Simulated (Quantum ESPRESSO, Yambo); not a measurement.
# WSeS (2H monolayer (Janus)): G0W0 with Yambo, start to end, part 3 of 3

Aim: the G0W0 gap of WSeS (2H monolayer (Janus)) on PBE, step by step.

Quantum ESPRESSO 7.5 and Yambo 5.3.0; PBE and many-body steps on it, plane waves. Known limits of the many-body steps: not at the basis limit; no spin-orbit coupling.

So far. Step 3 (Bands along the symmetry lines): The gap is 1.695 eV, as in the run before at this level. Step 4 (Empty states on the mesh, 6×6×1 mesh, 90 bands): On this mesh the gap is 1.695 eV.

**6. Screening and self-energy, 6×6×1 mesh, 90 bands, screening to 108.8 eV**

Now the one-shot GW correction: screening in the RPA, then the self-energy of the levels asked for.

This step: G0W0 on PBE, plane waves, norm-conserving pseudopotentials.

Contents of gw1.in:

```
HF_and_locXC
gw0
dyson
ppa
em1d
rim_cut
rim_w
RandQpts= 3000000
RandGvec= 100 RL
CUTGeo= "slab z"
RandGvecW= 9 RL
EXXRLvcs= 104 Ry
VXCRLvcs= 416 Ry
Chimod= "HARTREE"
% BndsRnXp
 1 | 90 |
%
NGsBlkXp= 8 Ry
% LongDrXp
 1 | 1 | 0 |
%
% GbndRnge
 1 | 90 |
%
DysSolver= "n"
ExtendOut
PPAPntXp= 27.21138 eV
% QPkrange
 7 | 7 | 21 | 24 |
 1 | 1 | 21 | 24 |
%
```

Launch:

```sh
> OMP_NUM_THREADS=2 mpirun -n 4 yambo -F gw1.in -J gw1 -C gw1 > gw1.log
```

Output:

```text
 Yambo, version 5.3.0

 [02] CORE Variables Setup
 =========================

  [... cell, symmetries and grids as in the set-up ...]

  [02.05] Energies & Occupations
  ==============================

  [X] === General ===
  [X] Electronic Temperature                        :  0.000000  0.000000 [eV K]
  [X] Bosonic    Temperature                        :  0.000000  0.000000 [eV K]
  [X] Finite Temperature mode                       : no
  [X] El. density                                   :  0.30012E+24 [cm-3]
  [X] Fermi Level                                   :  1.528913 [eV]

  [X] === Gaps and Widths ===
  [X] Conduction Band Min                           :  1.695346 [eV]
  [X] Valence Band Max                              :  0.000000 [eV]
  [X] Filled Bands                                  :  22
  [X] Empty Bands                                   :   23   90
  [X] Direct Gap                                    :  1.695346 [eV]
  [X] Direct Gap localized at k                     :   7
  [X] Indirect Gap                                  :  1.695346 [eV]
  [X] Indirect Gap between kpts                     :   7   7
  [X] Last valence band width                       :  1.114248 [eV]
  [X] 1st conduction band width                     :  1.200655 [eV]

 [03] Transferred momenta grid and indexing
 ==========================================

 IBZ Q-points                                      :   7
 BZ  Q-points                                      :   36

 K/Q-points units:
 rlu = crystal or reduced units; cc = cartesian coordinates; iku = interal k-units

 Q [1]          [rlu]:  0.000000  0.000000  0.000000
 Q [2]          [rlu]: -0.18222E-16  0.16667       0.0000
 Q [3]          [rlu]: -0.36445E-16  0.33333       0.0000
 Q [4]          [rlu]:  0.54667E-16 -0.50000       0.0000
 Q [5]          [rlu]:  0.166667  0.166667  0.000000
 Q [6]          [rlu]:  0.166667  0.333333  0.000000
 Q [7]          [rlu]:  0.333333  0.333333  0.000000

 [04] Coloumb potential Random Integration (RIM)
 ===============================================

 Performing RIM of v_slab

  [04.01] RIM initialization
  ==========================

  * Diagonal components only detected *

  8 x (sBL volume)        :  0.055716 [a.u.]
  sBZ random points       :  3000000
  Points outside the sBZ  :  24000829
  RL volume               :  0.250720 [a.u.]
  Integrated volume       :  0.250711 [a.u.]

  [04.02] RIM integrals
  =====================

  Gamma point sphere radius             :  0.046191 [a.u.]
  Points outside the sphere             :  2398884
  [Int_sBZ(q=0) 1/q^2]*(Vol_sBZ)^(-1/3) =:  7.607097
                                 should be <:  7.795600

  Summary of Coulomb integrals for non-metallic bands |Q|[au] RIM/Bare

  Q [1] 0.100000E-4 0.975819 * Q [2] 0.196720 1.060873
  Q [5] 0.340728 1.039759 * Q [3] 0.393439 1.031947
  Q [6] 0.520471 1.019674 * Q [4] 0.590159 1.015605
  Q [7] 0.681456 1.011626
  Non-periodic chartesian directions : none
  Optical renormalization            :  30.23562 [au]
  Polarizability dimension           : length

 [05] Coloumb potential CutOffslab
 =================================

 Cut directionsZ
 Slab Cutoff:Z
 Symmetry test passed : yes

 [06] Dipoles
 ============

  [06.01] Setup: observables and procedures
  =========================================

  [WARNING] [x,Vnl] slows the Dipoles computation. To neglect it rename the ns.kb_pp file

 [07] Dynamic Dielectric Matrix (PPA)
 ====================================

 [WR./gw1//ndb.pp]---------------------------------------------------------------
  Brillouin Zone Q/K grids (IBZ/BZ)                :    7   36    7   36
  RL vectors                                       :  21345 [WF]
  Coulomb cutoff potential                         : slab z
  Electronic Temperature                           :  0.000000 [K]
  Bosonic    Temperature                           :  0.000000 [K]
  PPA    diel. fun.  energies                      : Perdew, Burke & Ernzerhof(X)+Perdew, Burke & Ernzerhof(C)
  wavefunctions                                    : Perdew, Burke & Ernzerhof(X)+Perdew, Burke & Ernzerhof(C)
  Global Gauge                                     : length
  X matrix size                                    :   393
  X band range                                     :    1   90
  X e/h energy range                               : -1.000000 -1.000000 [eV]
  X Time ordering                                  : R
  X Hxc Kernel                                     : HARTREE
  X Drude frequency                                :  0.000000  0.000000
  X poles                                          :  100.0000 [o/o]
  RL vectors in the sum                            :  21345
  [r,Vnl] included                                 : yes
  Field direction                                  :  0.707107E-5  0.707107E-5   0.00000
  BZ energy Double Grid                            : no
  BZ energy DbGd points                            : 0
  BZ Q point size factor                           : -1.000000
  X Optical Averaged directions                    : none

 [08] Local Exchange-Correlation + Non-Local Fock
 ================================================

 [VXC] Plane waves :  141497
 [EXS] Plane waves :  17607

 QP @ state[ 1 ] K range:  1  1
 QP @ state[ 1 ] b range:  21  24
 QP @ state[ 2 ] K range:   7   7
 QP @ state[ 2 ] b range:  21  24

 [xc] Functional : Perdew, Burke & Ernzerhof(X)+Perdew, Burke & Ernzerhof(C)
 [xc] LIBXC used to calculate xc functional
  PP Number of Atomic Species                      :  3
  NLCC RL compoments                               :  141497
  PP Number of Atomic Species                      :  3
  NLCC RL compoments                               :  141497

 [xc] E_xc :  -35.18226 [Ha]
      E_xc :  -70.36452 [Ry]

  Local XC kind (lXC) : Perdew, Burke & Ernzerhof(X)+Perdew, Burke & Ernzerhof(C)
  Non-Local XC kind (nlXC) : Hartree-Fock

  Corrections @ K [1] :  [eV]
 <21|nlXC|21> = -17.33839 -0.32548E-17 <21|lXC|21> = -15.91979  0.37763E-15
 <22|nlXC|22> = -15.21256 -0.15773E-16 <22|lXC|22> = -14.41356  0.18882E-15
 <23|nlXC|23> = -10.69997  0.29547E-17 <23|lXC|23> = -15.24583 -0.37763E-15
 <24|nlXC|24> = -10.69997 -0.19600E-17 <24|lXC|24> = -15.24583 -0.18882E-15

  Corrections @ K [7] :  [eV]
 <21|nlXC|21> = -17.50709  0.12993E-16 <21|lXC|21> = -14.55848  0.000000
 <22|nlXC|22> = -15.59248  0.63699E-17 <22|lXC|22> = -15.22370 -0.47204E-16
 <23|nlXC|23> = -11.97239 -0.32940E-17 <23|lXC|23> = -16.25811 -0.70806E-16
 <24|nlXC|24> = -9.576636 -0.55586E-18 <24|lXC|24> = -14.44161 -0.47204E-16

  [08.01] Hartree-Fock occupations report
  =======================================

  [Hartree-Fock] === General ===
  [Hartree-Fock] Electronic Temperature             :  0.000000  0.000000 [eV K]
  [Hartree-Fock] Bosonic    Temperature             :  0.000000  0.000000 [eV K]
  [Hartree-Fock] Finite Temperature mode            : no
  [Hartree-Fock] El. density                        :  0.30012E+24 [cm-3]
  [Hartree-Fock] Fermi Level                        :  1.528913 [eV]

  [Hartree-Fock] === Gaps and Widths ===
  [Hartree-Fock] Conduction Band Min                :  1.816488 [eV]
  [Hartree-Fock] Valence Band Max                   : -0.345686 [eV]
  [Hartree-Fock] Filled Bands                       :  22
  [Hartree-Fock] Empty Bands                        :   23   90
  [Hartree-Fock] Direct Gap                         :  2.518092 [eV]
  [Hartree-Fock] Direct Gap localized at k          :   5
  [Hartree-Fock] Indirect Gap                       :  2.162174 [eV]
  [Hartree-Fock] Indirect Gap between kpts          :   2   5
  [Hartree-Fock] Last valence band width            :  0.768562 [eV]
  [Hartree-Fock] 1st conduction band width          :  5.625372 [eV]

 [09] Dyson equation: Newton solver
 ==================================

  [09.01] RIM-W interpolation
  ===========================

  [WARNING] RIM-W works only for 2D semiconductors with slab cutoff
  Found compatible q grid: 2D
  q_min[ 1 ]:  0.16667      0.39101E-11   0.0000     [rlu]
   0.166667  0.083333  0.000000 [iku]
  q_min[ 2 ]:  0.18222E-16  0.16667       0.0000     [rlu]
   0.59165E-11  0.16667       0.0000     [iku]
  G-vectors :   9
  G-vectors loaded:   63
  Number of interpolated frequencies:  2

  Evaluating coefficients q = 0
  Evaluating coefficients q = 0

  [09.02] RIM-W integrals
  =======================

  8 x (sBL volume)        :  0.055716 [a.u.]
  sBZ random points       :  3000000
  Points outside the sBZ  :  24000829
  RL volume               :  0.250720 [a.u.]
  Integrated volume       :  0.250711 [a.u.]

  [09.03] RIM integrals
  =====================

  Comparison between head Wc = W - v averages: < Wc > [au] RIM-W/RIM

   < -Wc [Q = 1] > 0.416322E-1 0.602830E-4 * < -Wc [Q = 2] > 0.005377 0.005168
   < -Wc [Q = 3] > 0.939205E-3 0.920697E-3 * < -Wc [Q = 4] > 0.317056E-3 0.313691E-3
   < -Wc [Q = 5] > 0.001369 0.001335 * < -Wc [Q = 6] > 0.447913E-3 0.442764E-3
   < -Wc [Q = 7] > 0.213562E-3 0.212115E-3

  Comparison between head Wc = W - v averages: < Wc > [au] RIM-W/RIM

   < -Wc [G = 1,G`=0] > 0.416322E-1 0.602830E-4 * < -Wc [G = 2,G`=0] >-0.002780 0.000000
   < -Wc [G = 3,G`=0] >-0.002780 0.000000 * < -Wc [G = 4,G`=0] > 0.224835E-4  0.00000
   < -Wc [G = 5,G`=0] > 0.224814E-4  0.00000 * < -Wc [G = 6,G`=0] > 0.170361E-3  0.00000
   < -Wc [G = 7,G`=0] > 0.170361E-3  0.00000 * < -Wc [G = 8,G`=0] >-0.321333E-4  0.00000
   < -Wc [G = 9,G`=0] >-0.321328E-4  0.00000

 [10] G0W0 (W PPA)
 =================

 [  GW  ] Bands range     :    1   90
 [GW/PPA] G damping       :  0.100000 [eV]

 QP @ state[ 1 ] K range:  1  1
 QP @ state[ 1 ] b range:  21  24
 QP @ state[ 2 ] K range:   7   7
 QP @ state[ 2 ] b range:  21  24

  Sc/G bands                                       :    1   90
  Sc/G damping                                     :  0.100000 ev
  Sc bands terminator                              : no
  Sx RL components                                 :  17607

  QP @ state[ 1 ] K range                          :  1  1
  QP @ state[ 1 ] b range                          :  21  24
  QP @ state[ 2 ] K range                          :   7   7
  QP @ state[ 2 ] b range                          :  21  24
  GF energies kind                                 : Perdew, Burke & Ernzerhof(X)+Perdew, Burke & Ernzerhof(C)
  GF WF`s kind                                     : Perdew, Burke & Ernzerhof(X)+Perdew, Burke & Ernzerhof(C)
  Xs energies kind                                 : Perdew, Burke & Ernzerhof(X)+Perdew, Burke & Ernzerhof(C)
  Xs WF`s kind                                     : Perdew, Burke & Ernzerhof(X)+Perdew, Burke & Ernzerhof(C)

 [14] Game Over & Game summary
```

Numbers from this step:

| Property | Result |
| --- | --- |
| G0W0 gap on the points computed | 2.668 eV |
| starting gap on the mesh | 1.695 eV |
| k of the valence top | 0.3333, 0.3333, 0 |
| k of the conduction bottom | 0.3333, 0.3333, 0 |
| least direct G0W0 gap on the computed points | 2.668 eV |
| Z at the valence top | 0.7541 |
| Z at the conduction bottom | 0.7509 |

The gap on the mesh goes from 1.70 eV to 2.67 eV, a correction of +0.97 eV.

Limits: finite bands, cutoff and mesh; no spin-orbit coupling. v1 is the top filled band, c1 the lowest empty one. The levels before and after the correction (eV, zero at the valence-band top of each column):

```
           conduction bottom  valence top
Kohn-Sham               1.70         0.00
     G0W0               2.67         0.00
```

```
                        level  energy (eV)
Kohn-Sham  (0.333 0.333 0) v2       -2.315
Kohn-Sham  (0.333 0.333 0) v1        0.000
Kohn-Sham  (0.333 0.333 0) c1        1.695
Kohn-Sham  (0.333 0.333 0) c2        3.098
     G0W0  (0.333 0.333 0) v2       -2.829
     G0W0  (0.333 0.333 0) v1        0.000
     G0W0  (0.333 0.333 0) c1        2.668
     G0W0  (0.333 0.333 0) c2        3.983
```

**7. Where the time went**

Times are wall times on the hardware named with each run, good to a factor of about two.

```
                          step     time  memory (GiB)
                  ground state     29 s           1.4
bands along the symmetry lines     12 s           1.1
      empty states on the mesh     18 s           1.1
```

**8. Summary of results**

| Quantity | Value |
| --- | --- |
| PBE gap | 1.70 eV, direct |
| G0W0 gap on the mesh | 2.67 eV |
| GW settings | 6×6×1 mesh, 90 bands, screening to 108.8 eV, Godby-Needs plasmon pole |
| known limits | not at the basis limit; no spin-orbit coupling |

What this shows: G0W0 moves the gap on the mesh from 1.70 eV to 2.67 eV (+0.97 eV), with Z of 0.75 and 0.75 at the edges. Only 2 of the mesh's irreducible points were corrected, so a valley elsewhere could overtake. The dearest step here is «screening and self-energy». Against experiment, by G0W0@PBE: the direct gap of 2.67 eV lies +0.83 eV from the measured 1.84 eV (exciton, 300 K, 2024). An exciton line or allowed optical edge lies below the quasiparticle gap by the binding energy; a forbidden edge can push the onset above it. The computed sheet is free-standing; a substrate or cover screens it further and lowers both gap and binding, while the exciton line moves little. The calculation has static nuclei and no excitons; a measured gap holds zero-point and thermal motion, which mostly lowers it. A miss this large is more than these effects usually give: the weak screening of a free sheet binds excitons tightly, and optical edges lie far under the quasiparticle gap. With atoms this heavy the missing spin-orbit coupling can matter too. Bands and cutoff are finite, so the gap is not at the basis limit. The miss can reach some tenths of an eV and take either sign; the mesh is an error of its own. In the G0W0 run levels were corrected at 2 k points alone, so a gap called «on the mesh» is the least over those, and an edge elsewhere would be missed.

[Paths, hosts, dates, memory and timing lines, banners, echoed tables and standing remarks are left out of the program output.]

[Logs are printed without paths, hosts, clocks, repeated set-up lines and the standing remarks that a program may print on its own settings, such as how far it seeks lower states.]

[Runs of the session that timed out or met a known fault of the program may be left out.]

[Hosts, paths, dates, database ids (printed as entryN), source tags and the programs' standing remarks are cut or masked in the printed files.]
